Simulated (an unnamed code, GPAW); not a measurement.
# A 8-layer slab of Mo(100): converging a work function

How do cutoff, mesh, smearing and the dipole layer change the work function of a 8-layer slab of Mo(100)?

Main program and level: GPAW 26.7.0 and the unnamed code; unnamed-code plane waves; slab in vacuum with a dipole correction, relaxation, in the first sound run; inputs show where later runs differ.

## 1. The starting structure

The cell holds 8 atoms: 8 Mo. Its edges and angles: a = 3.150 Å, b = 3.150 Å, c = 25.025 Å, α = 90.0°, β = 90.0°, γ = 90.0°. Vacuum lies along c.

## 2. Relaxation

The atoms are relaxed first, since the surface dipole, and with it the work function, follows the positions of the outer layers. The lowest 4 atoms are held at bulk positions and keep their forces.

The input, input.yaml:

```yaml
crystal:
  lattice:
    - [3.15, 0.0, 0.0]
    - [0.0, 3.15, 0.0]
    - [0.0, 0.0, 25.025]
  atoms:
    - { symbol: Mo, position: [0.5, 0.5, 0.2797202797] }
    - { symbol: Mo, position: [0.0, 0.0, 0.3426573427] }
    - { symbol: Mo, position: [0.5, 0.5, 0.4055944056] }
    - { symbol: Mo, position: [0.0, 0.0, 0.4685314685] }
    - { symbol: Mo, position: [0.5, 0.5, 0.5314685315] }
    - { symbol: Mo, position: [0.0, 0.0, 0.5944055944] }
    - { symbol: Mo, position: [0.5, 0.5, 0.6573426573] }
    - { symbol: Mo, position: [0.0, 0.0, 0.7202797203] }
kpoints:
  mp_grid: { grid: [10, 10, 1] }
hamiltonian:
  xc: pbe
scf:
  occupations: { method: fermi_dirac, width: 0.1 }
efield:
  axis: 3
  dipole_correction: true
  ramp_width: 0.05
relax:
  f_tol: 0.02
  max_steps: 60
  constraints: [{ sites: [0, 1, 2, 3] }]
output:
  write_potential: true
  write_density: true
  volumetric_format: npy
```

The run is started by

```sh
$ dft run input.yaml --threads 4 --pin off --max-ram 8192MiB --backend cpu --events-out ev --progress --plain --runs-dir out
```

Numbers of over 12 decimals in the logs are rounded to 6 here.

The program printed:

```text
Engine: dft, x86_64-unknown-linux-gnu
Pseudopotentials: kind: paw
Pseudopotential: Mo, paw, valence charge 14, recommended cutoff 420 eV (normal), Mo.paw
Functional definition: PBE
  parameter kappa = 0.804
  parameter beta = 0.066725
  exchange = pbe_x(kappa = kappa, mu = beta*pi^2/3)
  correlation = pbe_c(beta = beta)
Crystal: 8 atoms, lattice volume = 248.311 Å³
Basis set: ecut = 420 eV, 4907 PW (Γ), exchange–correlation on 48×48×360 points (8 copies of the dense FFT grid, shifted against one another)
Bands: 68, of which v1, the nominal top of the filled ones, is band 56 counted from 1 (55 counted from 0)
Symmetry: 8 space group operations
k-points: 21 of 100
Non-local potential: Mo, projectors of the file, l = 0: 3, l = 1: 2, l = 2: 2, l = 3: 1
PAW form: soft (Blöchl's): semilocal exchange-correlation on the pseudo side does not see the compensation charge
PAW one-centre angular grid: Mo, 590 points (default); XC on 64 Gauss nodes
Initial density: superposition of atomic densities (neutral atoms: chi_scale 0, normalization atom), corrected by the library's trained network
Initial wavefunctions: pseudopotential atomic-orbital guess
Functional: x = pbe(κ = 0.804, μ = 0.219515), c = pbe(β = 0.066725)
SCF iter   1: F=—  HF=-39644.025888 eV  |F-HF|=—  |Δ(HF+E_count)|=         —  Δρ=8.26e-3  dr2=1.24e0  ethr=1.77e-3  p=0.000 e·Å  D=1.44e-13 V/Å  ΔV_dip=-0.00 eV  dr2_dipole=3.62e-8  V_vac-E_F(+/−)=4.02/4.02 eV  ⟨swp⟩=8.6  Hψ=6515  notcnv=0
efield: sawtooth ramp at fractional position 0.9750 (placed from the atoms, in the widest stretch of the axis that holds none; the zero of the levels goes with the place), width 0.0500; the density the first Hamiltonian is built on has a dipole p = 0.000 e·Å; the dipole correction subtracts the counter field D = 1.44e-13 V/Å, which shifts the + side's vacuum level by -0.00 eV against the − side's; the planar-averaged density in the ramp window peaks in size at 5.6e-5 e/Å³
preconditioner: auto → LDOS  [metal: Δε(μ)=0.024 eV  Ē_g=3.831 eV  σ=0.100 eV  W_gap=0.06  n_scr=62 (ndim 8)  ℏωp=16.3 eV  f_vac=0.423  D(μ)=7.80/eV (n_scr^D=62)  β→1.0]
SCF iter   2: F=—  HF=-39643.985483 eV  |F-HF|=—  |Δ(HF+E_count)|=   4.04e-2  Δρ=2.85e-3  dr2=3.82e-2  ethr=1.11e-3  p=-0.000 e·Å  D=-2.22e-6 V/Å  ΔV_dip=0.00 eV  dr2_dipole=2.30e-7  V_vac-E_F(+/−)=3.93/3.93 eV  ⟨swp⟩=2.1  Hψ=1794  notcnv=0
SCF iter   3: F=—  HF=-39643.986073 eV  |F-HF|=—  |Δ(HF+E_count)|=   5.90e-4  Δρ=1.01e-3  dr2=6.93e-3  ethr=3.41e-5  p=-0.000 e·Å  D=-1.19e-6 V/Å  ΔV_dip=0.00 eV  dr2_dipole=7.06e-9  V_vac-E_F(+/−)=3.93/3.93 eV  ⟨swp⟩=2.0  Hψ=1912  notcnv=0
SCF iter   4: F=—  HF=-39643.985807 eV  |F-HF|=—  |Δ(HF+E_count)|=   2.66e-4  Δρ=2.93e-4  dr2=6.02e-4  ethr=6.19e-6  p=-0.000 e·Å  D=-6.90e-7 V/Å  ΔV_dip=0.00 eV  dr2_dipole=9.39e-10  V_vac-E_F(+/−)=3.92/3.92 eV  ⟨swp⟩=2.2  Hψ=1929  notcnv=0
SCF iter   5: F=—  HF=-39643.985846 eV  |F-HF|=—  |Δ(HF+E_count)|=   3.90e-5  Δρ=1.13e-4  dr2=5.15e-5  ethr=5.38e-7  p=-0.000 e·Å  D=-5.20e-7 V/Å  ΔV_dip=0.00 eV  dr2_dipole=1.06e-9  V_vac-E_F(+/−)=3.92/3.92 eV  ⟨swp⟩=2.6  Hψ=1994  notcnv=0
SCF iter   6: F=-39643.985864 eV  HF=-39643.985866 eV  |F-HF|=2.11e-6  |Δ(HF+E_count)|=   2.02e-5  Δρ=4.07e-5  dr2=7.91e-6  ethr=8.93e-9  p=-0.000 e·Å  D=-1.71e-7 V/Å  ΔV_dip=0.00 eV  dr2_dipole=2.13e-10  V_vac-E_F(+/−)=3.92/3.92 eV  ⟨swp⟩=13.3  Hψ=14540  notcnv=0
SCF 1 converged in 6 iterations: F = -39643.985864 eV  dr2 = 7.91e-6
  greatest PAW one-centre occupation: 0.998 electrons in one spin orbital (limit 2), on the Mo atom at site 0 (counted from 0), in its partial waves of l = 0
relax step   1: F+E_penalty+E_count = -39643.98586424 eV  Δ(F+E_penalty+E_count) = +0.000e0 eV  max|allowed force component| = 1.419e0 eV/Å  Δτ_max = 0.0000 Å  (6 SCF iters, dr2 threshold 1.00e-5 eV, accepted)
Initial density: handed on by an earlier stage of this run
Initial wavefunctions: those handed on with the density
iter 1 solved again at ethr=2.73e-3 eV; its pass at ethr=3.10e-3 eV (dr2=3.05e0 eV) is discarded
SCF iter   1: F=—  HF=-39644.097714 eV  |F-HF|=—  |Δ(HF+E_count)|=         —  Δρ=1.30e-2  dr2=3.77e0  ethr=2.73e-3  p=-0.000 e·Å  D=-4.31e-7 V/Å  ΔV_dip=0.00 eV  dr2_dipole=2.42e0  V_vac-E_F(+/−)=4.00/4.00 eV  ⟨swp⟩=1.0  Hψ=5096  notcnv=0
efield: sawtooth ramp at fractional position 0.9750 (handed on by an earlier solve), width 0.0500; the density the first Hamiltonian is built on has a dipole p = -0.000 e·Å; the dipole correction subtracts the counter field D = -4.31e-7 V/Å, which shifts the + side's vacuum level by +0.00 eV against the − side's; the planar-averaged density in the ramp window peaks in size at 8.2e-6 e/Å³
preconditioner: auto → LDOS  [metal: Δε(μ)=0.001 eV  Ē_g=3.936 eV  σ=0.100 eV  W_gap=0.00  n_scr=62 (ndim 8)  ℏωp=16.3 eV  f_vac=0.432  D(μ)=7.31/eV (n_scr^D=54)  β→1.0]
SCF iter   2: F=—  HF=-39644.053726 eV  |F-HF|=—  |Δ(HF+E_count)|=   4.40e-2  Δρ=6.37e-3  dr2=2.58e-1  ethr=2.73e-3  p=-0.001 e·Å  D=-9.51e-4 V/Å  ΔV_dip=0.02 eV  dr2_dipole=1.29e-3  V_vac-E_F(+/−)=3.92/3.90 eV  ⟨swp⟩=2.6  Hψ=2636  notcnv=0
SCF iter   3: F=—  HF=-39644.035918 eV  |F-HF|=—  |Δ(HF+E_count)|=   1.78e-2  Δρ=4.04e-3  dr2=1.09e-1  ethr=2.30e-4  p=-0.002 e·Å  D=-1.50e-3 V/Å  ΔV_dip=0.04 eV  dr2_dipole=3.17e-4  V_vac-E_F(+/−)=3.95/3.91 eV  ⟨swp⟩=2.6  Hψ=2889  notcnv=0
SCF iter   4: F=—  HF=-39644.025067 eV  |F-HF|=—  |Δ(HF+E_count)|=   1.09e-2  Δρ=4.64e-4  dr2=1.30e-3  ethr=9.74e-5  p=-0.001 e·Å  D=-9.77e-4 V/Å  ΔV_dip=0.02 eV  dr2_dipole=7.27e-5  V_vac-E_F(+/−)=3.94/3.91 eV  ⟨swp⟩=2.0  Hψ=1901  notcnv=0
SCF iter   5: F=—  HF=-39644.024919 eV  |F-HF|=—  |Δ(HF+E_count)|=   1.48e-4  Δρ=2.30e-4  dr2=3.59e-4  ethr=1.16e-6  p=-0.001 e·Å  D=-6.18e-4 V/Å  ΔV_dip=0.02 eV  dr2_dipole=5.22e-6  V_vac-E_F(+/−)=3.93/3.91 eV  ⟨swp⟩=2.7  Hψ=2267  notcnv=0
SCF iter   6: F=-39644.024918 eV  HF=-39644.024927 eV  |F-HF|=8.74e-6  |Δ(HF+E_count)|=   7.83e-6  Δρ=5.87e-5  dr2=1.58e-5  ethr=8.93e-8  p=-0.000 e·Å  D=-3.37e-4 V/Å  ΔV_dip=0.01 eV  dr2_dipole=4.03e-9  V_vac-E_F(+/−)=3.92/3.91 eV  ⟨swp⟩=12.5  Hψ=14445  notcnv=0
SCF 2 converged in 6 iterations: F = -39644.024918 eV  dr2 = 1.58e-5
  greatest PAW one-centre occupation: 0.999 electrons in one spin orbital (limit 2), on the Mo atom at site 7 (counted from 0), in its partial waves of l = 0
relax step   2: F+E_penalty+E_count = -39644.02491789 eV  Δ(F+E_penalty+E_count) = -3.905e-2 eV  max|allowed force component| = 1.564e0 eV/Å  Δτ_max = 0.1948 Å  (6 SCF iters, dr2 threshold 1.00e-4 eV, accepted)
[...]
SCF iter   5: F=—  HF=-39644.133844 eV  |F-HF|=—  |Δ(HF+E_count)|=   1.09e-4  Δρ=8.18e-5  dr2=3.56e-5  ethr=7.35e-7  p=0.003 e·Å  D=2.33e-3 V/Å  ΔV_dip=-0.06 eV  dr2_dipole=1.98e-6  V_vac-E_F(+/−)=3.85/3.91 eV  ⟨swp⟩=2.8  Hψ=2198  notcnv=0
SCF iter   6: F=-39644.133850 eV  HF=-39644.133851 eV  |F-HF|=1.13e-6  |Δ(HF+E_count)|=   7.18e-6  Δρ=2.73e-5  dr2=3.88e-6  ethr=3.18e-8  p=0.003 e·Å  D=2.16e-3 V/Å  ΔV_dip=-0.05 eV  dr2_dipole=5.03e-8  V_vac-E_F(+/−)=3.85/3.91 eV  ⟨swp⟩=12.9  Hψ=13453  notcnv=0
SCF 3 converged in 6 iterations: F = -39644.133850 eV  dr2 = 3.88e-6
  Residual-converged pass: ⟨swp⟩=1.0  Hψ=1512  notcnv=0  max |occ|·‖R‖ = 7.1e-9 eV (tolerance 1.0e-8 eV)  dr2=3.88e-6  dr2_onsite=4.41e-8  max |Δocc| = 7.8e-11
  greatest PAW one-centre occupation: 0.998 electrons in one spin orbital (limit 2), on the Mo atom at site 7 (counted from 0), in its partial waves of l = 0
relax step   3: F+E_penalty+E_count = -39644.13384980 eV  Δ(F+E_penalty+E_count) = -1.089e-1 eV  max|allowed force component| = 1.135e-1 eV/Å  Δτ_max = 0.0762 Å  (6 SCF iters, dr2 threshold 1.00e-4 eV, accepted)
[...]
relax step   4: F+E_penalty+E_count = -39644.13565637 eV  Δ(F+E_penalty+E_count) = -1.807e-3 eV  max|allowed force component| = 6.043e-2 eV/Å  Δτ_max = 0.0526 Å  (8 SCF iters, dr2 threshold 8.06e-7 eV, accepted)
SCF iter   1: F=—  HF=-39644.137714 eV  |F-HF|=—  |Δ(HF+E_count)|=         —  Δρ=1.86e-3  dr2=5.96e-2  ethr=4.83e-4  p=0.003 e·Å  D=2.09e-3 V/Å  ΔV_dip=-0.05 eV  dr2_dipole=2.44e-2  V_vac-E_F(+/−)=3.85/3.90 eV  ⟨swp⟩=2.1  Hψ=2063  notcnv=0
efield: sawtooth ramp at fractional position 0.9750 (handed on by an earlier solve), width 0.0500; the density the first Hamiltonian is built on has a dipole p = 0.003 e·Å; the dipole correction subtracts the counter field D = 2.09e-3 V/Å, which shifts the + side's vacuum level by -0.05 eV against the − side's; the planar-averaged density in the ramp window peaks in size at 6.9e-6 e/Å³
preconditioner: auto → LDOS  [metal: Δε(μ)=0.007 eV  Ē_g=3.889 eV  σ=0.100 eV  W_gap=0.02  n_scr=62 (ndim 8)  ℏωp=16.3 eV  f_vac=0.430  D(μ)=7.84/eV (n_scr^D=62)  β→1.0]
SCF iter   2: F=—  HF=-39644.136718 eV  |F-HF|=—  |Δ(HF+E_count)|=   9.96e-4  Δρ=7.68e-4  dr2=4.38e-3  ethr=5.32e-5  p=0.004 e·Å  D=2.64e-3 V/Å  ΔV_dip=-0.07 eV  dr2_dipole=2.63e-4  V_vac-E_F(+/−)=3.84/3.90 eV  ⟨swp⟩=1.0  Hψ=1660  notcnv=0
SCF iter   3: F=—  HF=-39644.136619 eV  |F-HF|=—  |Δ(HF+E_count)|=   9.95e-5  Δρ=7.24e-4  dr2=3.49e-3  ethr=3.91e-6  p=0.003 e·Å  D=2.30e-3 V/Å  ΔV_dip=-0.06 eV  dr2_dipole=1.32e-4  V_vac-E_F(+/−)=3.85/3.91 eV  ⟨swp⟩=2.5  Hψ=2101  notcnv=0
SCF iter   4: F=—  HF=-39644.136339 eV  |F-HF|=—  |Δ(HF+E_count)|=   2.79e-4  Δρ=1.14e-4  dr2=7.87e-5  ethr=3.12e-6  p=0.003 e·Å  D=2.33e-3 V/Å  ΔV_dip=-0.06 eV  dr2_dipole=2.43e-6  V_vac-E_F(+/−)=3.85/3.91 eV  ⟨swp⟩=2.0  Hψ=1802  notcnv=0
SCF iter   5: F=—  HF=-39644.136462 eV  |F-HF|=—  |Δ(HF+E_count)|=   1.23e-4  Δρ=2.71e-5  dr2=3.89e-6  ethr=7.03e-8  p=0.003 e·Å  D=2.26e-3 V/Å  ΔV_dip=-0.06 eV  dr2_dipole=8.02e-8  V_vac-E_F(+/−)=3.85/3.91 eV  ⟨swp⟩=2.9  Hψ=2241  notcnv=0
SCF iter   6: F=—  HF=-39644.136463 eV  |F-HF|=—  |Δ(HF+E_count)|=   3.60e-7  Δρ=9.47e-6  dr2=5.11e-7  ethr=3.47e-9  p=0.003 e·Å  D=2.18e-3 V/Å  ΔV_dip=-0.05 eV  dr2_dipole=1.79e-8  V_vac-E_F(+/−)=3.85/3.91 eV  ⟨swp⟩=2.1  Hψ=2433  notcnv=0
SCF iter   7: F=—  HF=-39644.136463 eV  |F-HF|=—  |Δ(HF+E_count)|=   7.74e-8  Δρ=4.53e-6  dr2=1.85e-7  ethr=8.93e-11  p=0.003 e·Å  D=2.13e-3 V/Å  ΔV_dip=-0.05 eV  dr2_dipole=9.27e-10  V_vac-E_F(+/−)=3.85/3.91 eV  ⟨swp⟩=11.4  Hψ=11265  notcnv=0
SCF iter   8: F=-39644.136463 eV  HF=-39644.136463 eV  |F-HF|=1.25e-8  |Δ(HF+E_count)|=  5.09e-11  Δρ=1.61e-6  dr2=1.60e-8  ethr=8.93e-11  p=0.003 e·Å  D=2.10e-3 V/Å  ΔV_dip=-0.05 eV  dr2_dipole=6.72e-10  V_vac-E_F(+/−)=3.85/3.91 eV  ⟨swp⟩=10.5  Hψ=10048  notcnv=0
SCF 5 converged in 8 iterations: F = -39644.136463 eV  dr2 = 1.60e-8
relax step   5: F+E_penalty+E_count = -39644.13646262 eV  Δ(F+E_penalty+E_count) = -8.063e-4 eV  max|allowed force component| = 7.602e-3 eV/Å  Δτ_max = 0.0189 Å  (8 SCF iters, accepted)
NSCF: frozen V_eff on 21 k-points
the band table was solved once a step of the walk had ended and its energy, with any forces and stress, was formed, with the checks that follow a solve (6198 applications of the Hamiltonian). They found nothing against the state; the energy, forces and stress were not computed again (output.eigenvalues in the input reference)
WARN: The output density's exchange-correlation potential varies sharply where the density is thin. Do not read a vacuum level from v_tot or v_xc, or from such a field of the output density. On a cell that repeats whose density bears no net charge and no dipole along the vacuum's axis use v_es (v_loc + v_h of the components); under efield.dipole_correction with no amplitude use v_es + v_field, which holds any externa [...]
SCF converged after 8 iterations
Free energy (F): -39644.136463 eV
Harris-Foulkes:  -39644.136463 eV  (|F-HF|=1.25e-8)
Internal energy: -39643.878170 eV  (E = F + TS)
E sigma→0 (E₀):  -39644.007316 eV
Entropy (-TS):   -0.258293 eV (-32.287 meV/atom)
Fermi energy:    8.720685 eV
Dipole field:    D = 0.002073 V/Å  (p = 0.002845 e·Å, saw-weighted, corrected)
Work function:   Φ+ = 3.8539 eV   Φ− = 3.9058 eV
Levels:          The Fermi level and band energies are counted from a zero that moves with the ramp; work functions are not
--- Per-component energies (eV) ---
  E_band       = -1797.633370
  E_kinetic    = 3521.236294
  E_local      = -125228.593107  (includes V_loc(G=0)·N_el)
  E_nonlocal   = 1146.370088
  E_hartree    = 60870.625925
  E_xc         = -1462.767254
  E_vxc        = -1825.032353  (∫ρ·V_xc dr)
  E_paw        = -25611.011894  (= ΣΔE_a)
  E_vpaw       = -1152.891825  (= ΣTr[D̂ρ^β])
  E_aug_tail   = 0.000340  (compensation charges beyond the density's cutoff)
  E_efield     = 0.000003  (sawtooth field / dipole correction)
  E_vefield    = 0.000074  (∫n·V_field dr)
  E_ewald      = 47120.261435
  E_smearing   = -0.258293  (= −TS)
  E_closure    = 0.000000  (closes the sum)
  Σ components = -39644.136463   (vs F -39644.136463, Δ=0.00e0)
--- Forces (eV/Å), atoms counted from 1 ---
  atom   1  Mo     0.00000000     0.00000000     1.44424688
  atom   2  Mo     0.00000000     0.00000000    -1.50657458
  atom   3  Mo    -0.00000000     0.00000000     0.20410967
  atom   4  Mo    -0.00000000     0.00000000    -0.13609238
  atom   5  Mo     0.00000000     0.00000000    -0.00760202
  atom   6  Mo    -0.00000000     0.00000000     0.00106804
  atom   7  Mo     0.00000000     0.00000000     0.00236350
  atom   8  Mo    -0.00000000     0.00000000    -0.00148327
  max |Σ_I F_I| component: 3.59e-5 eV/Å
--- Band table (eV; the first three rows and the last of 21) ---
  k-point 0: bands = [... 52 lower, 7.9024, 8.2880, 8.2880, 8.3892, 8.5169, 8.6432, 8.7005, 8.9406, ... 8 higher]
  k-point 1: bands = [... 52 lower, 8.1071, 8.1236, 8.2525, 8.4842, 8.6761, 8.7578, 8.8526, 8.9030, ... 8 higher]
  k-point 2: bands = [... 52 lower, 7.9386, 7.9782, 8.0842, 8.7099, 8.7230, 9.0282, 9.2691, 9.3409, ... 8 higher]
  k-point 20: bands = [... 52 lower, 9.1413, 9.1413, 10.2222, 10.2885, 10.6522, 10.6562, 10.8489, 10.9446, ... 8 higher]
--- Relaxed structure (5 steps of the walk, 5 accepted, 0 SCFs on fresh bases) ---
  F+E_penalty+E_count = -39644.13646262 eV   max|allowed force component| = 7.602e-3 eV/Å
  atoms:
    - { symbol: Mo, position: [0.500000, 0.500000, 0.2797202797] }
    - { symbol: Mo, position: [0.0, 0.0, 0.3426573427] }
    - { symbol: Mo, position: [0.500000, 0.500000, 0.405594] }
    - { symbol: Mo, position: [0.0, 0.0, 0.4685314685] }
    - { symbol: Mo, position: [0.500000, 0.500000, 0.532826] }
    - { symbol: Mo, position: [0, 0.0, 0.594517] }
    - { symbol: Mo, position: [0.500000, 0.500000, 0.660412] }
    - { symbol: Mo, position: [0, 0.0, 0.715647] }
```

The job ended after 26 s (4 threads of Intel Xeon Platinum 8488C (Sapphire Rapids), shared host; peak memory 0.86 GiB).

The steps of the relaxation:

```
step  energy less that of the first step (eV)  largest force component (eV/Å)
   1                                   0.0000                          1.4192
   2                                  -0.0391                          1.5642
   3                                  -0.1480                          0.1135
   4                                  -0.1498                          0.0604
   5                                  -0.1506                          0.0076
```

Forces are held to the 8 operations that the run works with; a distortion that breaks them can't arise in this run.

The atoms that moved most (Å):

```
atom     dx     dy      dz  length
 Mo8  0.000  0.000  -0.116   0.116
 Mo7  0.000  0.000   0.077   0.077
 Mo5  0.000  0.000   0.034   0.034
```

Final coordinates:

```
Mo
1.0
     3.15000    0.00000    0.00000
     0.00000    3.15000    0.00000
     0.00000    0.00000   25.02500
Mo
8
Direct
  0.50000 0.50000 0.27972
  0.00000 0.00000 0.34266
  0.50000 0.50000 0.40559
  0.00000 0.00000 0.46853
  0.50000 0.50000 0.53283
  0.00000 0.00000 0.59452
  0.50000 0.50000 0.66041
  0.00000 0.00000 0.71565
```

This step gave:

| Item | Value |
| --- | --- |
| free energy | -39644.1365 eV |
| smearing term TS | 0.2583 eV |
| symmetry operations | 8 |
| upper work function | 3.854 eV |
| lower work function | 3.906 eV |
| dipole along the normal | 0.002845 e·Å |
| dipole field | 0.002073 V/Å |
| vacuum level above | 12.57 eV |
| vacuum level below | 12.63 eV |

The electrostatic potential energy of an electron (with the applied field's), less the Fermi level, planar mean oscillates, so the rows of the table below give means over windows of 1.53 Å about each position, cut where the curve ends. Its maxima inside the range that stand out by 2 % of the span (Å: eV): 7.8: -8.42, 9.3: -9.07, 11.0: -8.94, 12.5: -8.29, 14.0: -9.54, 15.7: -7.69, 17.2: -12.3. Its minima: 7.0: -15.6, 8.6: -16.2, 10.1: -16.3, 11.7: -16.2, 13.3: -16.3, 14.9: -16.3, 16.5: -16.5, 17.8: -16.1.

The electrostatic potential energy of an electron (with the applied field's), less the Fermi level, planar mean by z; means over each step:

```
z (Å)  electrostatic potential energy of an electron (with the applied field's), less the Fermi level, planar mean (eV)
 0.77                                                                                                              3.90
 2.29                                                                                                              3.90
 3.82                                                                                                              3.85
 5.35                                                                                                              2.34
 6.88                                                                                                             -11.2
 8.41                                                                                                             -12.7
 9.95                                                                                                             -12.9
11.47                                                                                                             -12.7
13.00                                                                                                             -12.5
14.53                                                                                                             -12.9
16.06                                                                                                             -12.2
17.59                                                                                                             -13.9
19.12                                                                                                            -0.264
20.65                                                                                                              3.72
22.18                                                                                                              3.85
23.71                                                                                                              3.85
```

The valence density, planar mean oscillates, so the rows of the table below give means over windows of 1.53 Å about each position, cut where the curve ends. Its maxima inside the range that stand out by 2 % of the span (Å: e/Å³): 7.1: 1.15, 8.6: 1.17, 10.1: 1.18, 11.7: 1.18, 13.3: 1.18, 14.9: 1.18, 16.5: 1.20, 17.9: 1.18. Its minima: 7.8: 0.557, 9.3: 0.552, 11.0: 0.555, 12.5: 0.517, 14.0: 0.592, 15.7: 0.481, 17.2: 0.764.

Table of valence density, planar mean by z; means over each step:

```
z (Å)  valence density, planar mean (e/Å³)
 2.29                               5.5e-5
 3.82                              0.00147
 5.35                               0.0446
 6.88                                0.823
 8.41                                0.904
 9.95                                0.902
11.47                                0.898
13.00                                0.885
14.53                                0.908
16.06                                0.861
17.59                                0.981
19.12                                0.165
20.65                              0.00352
22.18                               1.3e-4
23.71                               4.8e-6
```

The relaxation lowered the energy of the cell by 0.151 eV.

[end of part 1 of 3]

[Logs are printed without paths, hosts, clocks, repeated set-up lines and the standing remarks that a program may print on its own settings, such as how far it seeks lower states.]

[Hosts, paths, dates, database ids (printed as entryN), source tags and the programs' standing remarks are cut or masked in the printed files.]
